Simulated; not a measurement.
# Calculated records

```xyz
6
Lattice="4.233 -1.958 -0.171 4.233 1.958 -0.171 -3.832 0.000 6.512" Properties=species:S:1:pos:R:3 pbc="T T T" subject="A hypothetical structure for MoAs3PPt" method="DFT, PBE, plane-wave PAW, files of the set soft_1, scalar-relativistic, no spin, cell and ions relaxed at zero pressure; PAW set soft_1" program="unnamed code" settings="cutoff 420 eV, 9×9×4 k-mesh, Fermi-Dirac occupations, smearing width 0.05 eV, PAW set soft 1" cost="1 run, 4.9 min in all on 4 threads of Intel Xeon Platinum 8488C (Sapphire Rapids), shared host (the runs of this entry)" notes="Spin-orbit coupling is left out, which can matter for elements this heavy. The runs have no spin, and magnetism wasn’t tested." space_group_relaxed="Cm" conventional_cell="a = 8.474, b = 3.915, c = 7.555 Å; α = 90.0°, β = 122.8°, γ = 90.0°" volume_per_atom="17.56 Å³ (guess 15.56)"
Pt    0.533    0.000    1.529
Mo    4.190    0.000    4.921
As   -0.880    0.000    3.617
As    3.097    0.000    0.447
As    1.670    0.000    5.338
P     5.308    0.000    2.667
```

[Logs are printed without paths, hosts, clocks, repeated set-up lines and the standing remarks that a program may print on its own settings, such as how far it seeks lower states.]

[Hosts, paths, dates, database ids (printed as entryN), source tags and the programs' standing remarks are cut or masked in the printed files.]
